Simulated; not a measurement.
# AlGaP2 (zincblende [001] superlattice): the gap up the ladder of methods

Wanted: a ladder of band gaps for AlGaP2 (zincblende [001] superlattice), from density functionals to G0W0.

Method: density functionals, hybrids and G0W0, plane waves, PAW.

This is a report of a sequence of runs, with most program output left out.

## 1. The starting structure

The cell holds 24 atoms: 6 Ga, 12 P and 6 Al. Its edges and angles: a = 3.830 Å, b = 3.830 Å, c = 32.440 Å, α = 90.0°, β = 90.0°, γ = 90.0°. It derives from GaP. Regions: GaP, 12 atoms (6 Ga and 6 P); AlP, 12 atoms (6 Al and 6 P). The structure's axis is c.

The structure was relaxed with LDA. The runs that relaxed it are not among those shown. The default PAW set here is soft_2. Its files were made with PBE.

## 2. LDA on the 6×6×2 mesh

Levels along a band path and on the mesh show where this functional puts the band edges.

This step: DFT, LDA, plane waves, PAW.

File input.yaml:

```yaml
crystal:
  lattice:
    - [3.8299841235, 0.0, 0.0]
    - [0.0, 3.8299841235, 0.0]
    - [0.0, 0.0, 32.4397634026]
  atoms:
    - { symbol: Ga, position: [0.0, 0.0, 0.0224343853] }
    - { symbol: P, position: [0.5, 0.0, 0.0637954948] }
    - { symbol: Ga, position: [0.5, 0.5, 0.1051226215] }
    - { symbol: P, position: [0.0, 0.5, 0.1464623437] }
    - { symbol: Ga, position: [0.0, 0.0, 0.1878039004] }
    - { symbol: P, position: [0.5, 0.0, 0.2291456451] }
    - { symbol: Ga, position: [0.5, 0.5, 0.2704873897] }
    - { symbol: P, position: [0.0, 0.5, 0.3118289465] }
    - { symbol: Ga, position: [0.0, 0.0, 0.3531686687] }
    - { symbol: P, position: [0.5, 0.0, 0.3944957954] }
    - { symbol: Ga, position: [0.5, 0.5, 0.4358569048] }
    - { symbol: P, position: [0.0, 0.5, 0.4773690039] }
    - { symbol: Al, position: [0.0, 0.0, 0.5191990442] }
    - { symbol: P, position: [0.5, 0.0, 0.5611632729] }
    - { symbol: Al, position: [0.5, 0.5, 0.6031584752] }
    - { symbol: P, position: [0.0, 0.5, 0.6451568191] }
    - { symbol: Al, position: [0.0, 0.0, 0.6871513693] }
    - { symbol: P, position: [0.5, 0.0, 0.7291456451] }
    - { symbol: Al, position: [0.5, 0.5, 0.7711399209] }
    - { symbol: P, position: [0.0, 0.5, 0.8131344711] }
    - { symbol: Al, position: [0.0, 0.0, 0.855132815] }
    - { symbol: P, position: [0.5, 0.0, 0.8971280172] }
    - { symbol: Al, position: [0.5, 0.5, 0.9390922459] }
    - { symbol: P, position: [0.0, 0.5, 0.9809222863] }
kpoints:
  mp_grid: { grid: [6, 6, 2] }
  band_path:
    path:
      - [[0.0, 0.0, 0.0], [0.0, 0.5, 0.0], [0.5, 0.5, 0.0], [0.0, 0.0, 0.0], [0.0, 0.0, 0.5], [0.0, 0.5, 0.5], [0.5, 0.5, 0.5], [0.0, 0.0, 0.5]]
      - [[0.0, 0.5, 0.0], [0.0, 0.5, 0.5]]
      - [[0.5, 0.5, 0.0], [0.5, 0.5, 0.5]]
    npoints: 10
hamiltonian:
  xc: lda
scf:
  occupations: { method: fermi_dirac, width: 0.02 }
  n_extra_bands: 12
output:
  eigenvalues: true
  write_density: true
  write_potential: true
  elf: true
  volumetric_format: npy
```

Started as:

```sh
> dft run input.yaml --threads 3 --pin off --max-ram 92160MiB --backend cuda --events-out ev --progress --plain --runs-dir out --devices 1 --max-vram 13GiB  # rebuilt from the run's record
```

Run time: 18 s. Hardware: 1 × NVIDIA H100 80GB HBM3 (shared by 6 runs) with 3 threads of AMD EPYC 7R13 (Zen 3), shared host; peak memory 1.3 GiB.

This step gave:

```yaml
filled_bands: 78
gap: 1.151 eV
valence_top_at: Γ
conduction_bottom_at: Z
least_direct_gap: 1.152 eV
```

Over mesh and path the gap is 1.151 eV, from k = Γ to k = (0.000, 0.000, 0.500), and equal within 1 meV to the least direct gap at k = Γ.

## 3. LDA+SOC on the 6×6×2 mesh

This run has two-component orbitals with spin-orbit coupling.

This step: DFT, LDA with spin-orbit coupling, plane waves, PAW.

input.yaml, as its differences from that of step 2:

```diff
@@ -34,6 +34,9 @@
     path:
-      - [[0.0, 0.0, 0.0], [0.0, 0.5, 0.0], [0.5, 0.5, 0.0], [0.0, 0.0, 0.0], [0.0, 0.0, 0.5], [0.0, 0.5, 0.5], [0.5, 0.5, 0.5], [0.0, 0.0, 0.5]]
-      - [[0.0, 0.5, 0.0], [0.0, 0.5, 0.5]]
-      - [[0.5, 0.5, 0.0], [0.5, 0.5, 0.5]]
-    npoints: 10
+      - [0.0, 0.0, 0.0]
+      - [0.0, 0.5, 0.0]
+      - [0.5, 0.5, 0.0]
+      - [0.0, 0.0, 0.5]
+      - [0.0, 0.5, 0.5]
+      - [0.5, 0.5, 0.5]
+    npoints: 1
 hamiltonian:
@@ -42,8 +45,7 @@
   occupations: { method: fermi_dirac, width: 0.02 }
-  n_extra_bands: 12
+  n_extra_bands: 24
+magnetization:
+  noncollinear: true
+  spin_orbit: true
 output:
   eigenvalues: true
-  write_density: true
-  write_potential: true
-  elf: true
-  volumetric_format: npy
```

Elapsed: 14 s, on 1 × NVIDIA H100 80GB HBM3 (shared by 6 runs) with 3 threads; peak memory 1.4 GiB; 30 s of CPU time.

Numbers from this step:

| Item | Value |
| --- | --- |
| gap | 1.124 eV |
| valence top at | Γ |
| conduction bottom at | Z |
| least direct gap | 1.125 eV |

Over mesh and listed points the gap is 1.124 eV, from k = Γ to k = (0.000, 0.000, 0.500), and equal within 1 meV to the least direct gap at k = Γ. LDA+SOC against LDA: 1.124 − 1.151 = −0.027 eV, with the same mesh, set of files (read in its fully relativistic form for the spin-orbit run) and cutoff, and both edges at the same k points. The spin-orbit run sees mesh and listed points alone, so its gap is an upper bound: the coupling can move an edge off these points, the more so as this crystal has no centre of inversion, and the change over the zone, its sign included where it is small, is not known.

## 4. HSE06 on the 4×4×1 mesh

HSE06 mixes in a quarter of exact exchange at short range.

This step: DFT, HSE06, plane waves, PAW.

input.yaml, as its differences from that of step 3:

```diff
@@ -31,3 +31,3 @@
 kpoints:
-  mp_grid: { grid: [6, 6, 2] }
+  mp_grid: { grid: [4, 4, 1] }
   band_path:
@@ -42,9 +42,6 @@
 hamiltonian:
-  xc: lda
+  xc: hse06
 scf:
-  occupations: { method: fermi_dirac, width: 0.02 }
-  n_extra_bands: 24
-magnetization:
-  noncollinear: true
-  spin_orbit: true
+  occupations: { method: fixed }
+  n_extra_bands: 12
 output:
```

Wall time 75 s (1 × NVIDIA H100 80GB HBM3 (shared by 6 runs) with 3 threads); peak memory 2.1 GiB; 2.9 min of CPU time.

This step gave:

```
gap                     : 1.955 eV
valence top at          : Γ
conduction bottom at    : Z
least direct gap        : 1.956 eV
exact-exchange fraction : 0.25
```

Over mesh and listed points the gap is 1.955 eV, from k = Γ to k = (0.000, 0.000, 0.500), and equal within 1 meV to the least direct gap at k = Γ. HSE06 against LDA: 1.955 − 1.151 = +0.804 eV. The runs also differ in mesh (6×6×2 and 4×4×1), so how much of this comes from the functional alone is not known.

## 5. G0W0@LDA, 4×4×1 mesh, 1420 empty bands, screening to 120 eV

G0W0 replaces the xc potential by a self-energy built once from the orbitals of the start. Levels are corrected in the window of bands that the input names, at points of the mesh.

This step: G0W0 on LDA, plane waves, PAW.

input.yaml, as its differences from that of step 4:

```diff
@@ -32,17 +32,11 @@
   mp_grid: { grid: [4, 4, 1] }
-  band_path:
-    path:
-      - [0.0, 0.0, 0.0]
-      - [0.0, 0.5, 0.0]
-      - [0.5, 0.5, 0.0]
-      - [0.0, 0.0, 0.5]
-      - [0.0, 0.5, 0.5]
-      - [0.5, 0.5, 0.5]
-    npoints: 1
 hamiltonian:
-  xc: hse06
+  xc: lda
 scf:
   occupations: { method: fixed }
-  n_extra_bands: 12
-output:
-  eigenvalues: true
+gw:
+  n_empty_bands: 1420
+  ecut_chi: 120.0
+  qp_bands: [v4, c4]
+  qp_kpoints: band_edges
+  screening: { model: contour_deformation }
```

Run time: 1.9 min. Hardware: 1 × NVIDIA H100 80GB HBM3 (shared by 6 runs) with 3 threads; peak memory 5 GiB; 3 min of CPU time.

Numbers from this step:

| Quantity | Value |
| --- | --- |
| bands summed | 1498 |
| RPA ε∞ on this mesh (eigenvalues) | 9.133, 11.63, 11.63 |
| plane waves in the screening matrix | 1445 |
| G0W0 gap over the corrected points | 1.815 eV |
| k of the valence top | 0, 0, 0 |
| k of the conduction bottom | 0, 0, 0 |
| starting gap on the mesh | 1.130 eV |
| Z at the valence top | 0.7659 |
| Z at the conduction bottom | 0.7881 |
| least direct G0W0 gap over the corrected points | 1.815 eV |

Over 4 of 6 irreducible mesh points the G0W0 gap is 1.815 eV, direct, at k = Γ. The LDA gap of this run on the mesh is 1.130 eV. The two states that bound the G0W0 gap lie that far apart at the start, so the correction of the gap is 1.815 − 1.130 = +0.685 eV.

## 6. All levels together

Each gap is the least one over the points named; times are wall times on shared hosts, not benchmarks. A G0W0 time includes the run's own self-consistent start. Runs with listed points see these and the mesh alone, so an edge that moves elsewhere is missed. Rows marked * are further runs, not shown as steps, whose inputs differ from the G0W0 step on the same start in the columns given; solver thresholds can differ too.

```tsv
level	mesh	files, cutoff	bands summed, screening	points	gap (eV)	valence top	conduction bottom	least direct gap (eV)	time
LDA	6×6×2	soft_2 PAW, 420 eV	-	mesh and path	1.151	Γ	(0.000, 0.000, 0.500)	1.152	18 s
LDA+SOC	6×6×2	soft_2 PAW, 420 eV	-	mesh and listed points	1.124	Γ	(0.000, 0.000, 0.500)	1.125	14 s
HSE06	4×4×1	soft_2 PAW, 420 eV	-	mesh and listed points	1.955	Γ	(0.000, 0.000, 0.500)	1.956	75 s
G0W0@LDA*	4×4×1	soft_2 PAW, 420 eV	437, 48 eV	4 of 6 irreducible mesh points	1.574	Γ	Γ	1.574	25 s
G0W0@LDA	4×4×1	soft_2 PAW, 420 eV	1498, 120 eV	4 of 6 irreducible mesh points	1.815	Γ	Γ	1.815	1.9 min
```

## 7. Outcome

* LDA, over mesh and path: 1.151 eV
* LDA+SOC, over mesh and listed points: 1.124 eV
* HSE06, over mesh and listed points: 1.955 eV
* G0W0@LDA (1498 bands, 4×4×1), over 4 of 6 irreducible mesh points: 1.815 eV
* known limits: finite bands, screening cutoff and k mesh; no spin-orbit coupling in G0W0; d shells not analysed

The rows run from 1.124 eV (LDA+SOC) to 1.955 eV (HSE06). They differ in mesh, bands and screening cutoff of G0W0 and the points over which the gap was sought as well as in level, so only pairs that share these are like for like. LDA+SOC against LDA: 1.124 − 1.151 = −0.027 eV, with the same mesh, set of files (read in its fully relativistic form for the spin-orbit run) and cutoff, and both edges at the same k points. The spin-orbit run sees mesh and listed points alone, so its gap is an upper bound: the coupling can move an edge off these points, the more so as this crystal has no centre of inversion, and the change over the zone, its sign included where it is small, is not known. G0W0@LDA (1498 bands, 4×4×1) moves the gap of its own start on the mesh by 1.815 − 1.130 = +0.685 eV, between the same two levels. Over mesh and path, LDA puts the conduction bottom at k = (0.000, 0.000, 0.500), which is no corrected point. The start's gap on the mesh of the G0W0 run, 1.130 eV, is no wider than the 1.151 eV found there (the runs differ in mesh (6×6×2 and 4×4×1)), so it is not shown that this mesh misses an edge. Levels at other points were not corrected, so a lower G0W0 gap elsewhere in the zone is not ruled out. What spin-orbit coupling does to the G0W0 levels was not computed, so no sum with the G0W0 gap is formed. For G0W0@LDA: from 437 bands and 48 eV to 1498 bands and 120 eV the gap moves by 1.815 − 1.574 = +0.241 eV; bands and screening cutoff rise together, so their parts are not told apart. Two runs can't test a law of convergence, so the limit is not known. The G0W0 runs are scalar-relativistic. One-shot GW is known to converge slowly in bands for compounds with shallow d shells. The cell holds Ga; the filling of the d shell and its place against the gap were not analysed here. No pair of G0W0 runs that differ in the mesh alone is shown (4×4×1 is a supercell whose nearest images lie 15 Å apart), so the error from the mesh is not known here. G0W0 is shown with one set of atomic data (soft_2 PAW), so the error from the files is not known here.

[Paths, hosts, dates, memory and timing lines, banners, echoed tables and standing remarks are left out of the program output.]

[Logs are printed without paths, hosts, clocks, repeated set-up lines and the standing remarks that a program may print on its own settings, such as how far it seeks lower states.]

[Runs of the session that timed out or met a known fault of the program may be left out.]

[Cells called generated may have been cut or substituted from an entry of the Crystallography Open Database or the Materials Project.]

[Hosts, paths, dates, database ids (printed as entryN), source tags and the programs' standing remarks are cut or masked in the printed files.]

[Where an RPA ε∞ is given, it is that of the G0W0 mesh and is not shown converged in it. Names of k-points follow the symmetry that the program found, which can be lower than the space group named. Band edges on a path are those of the sampled points; other points can move an edge, and change direct to indirect where valleys lie close.]

[Hybrid gaps are those of their k-mesh and are not shown converged in it.]
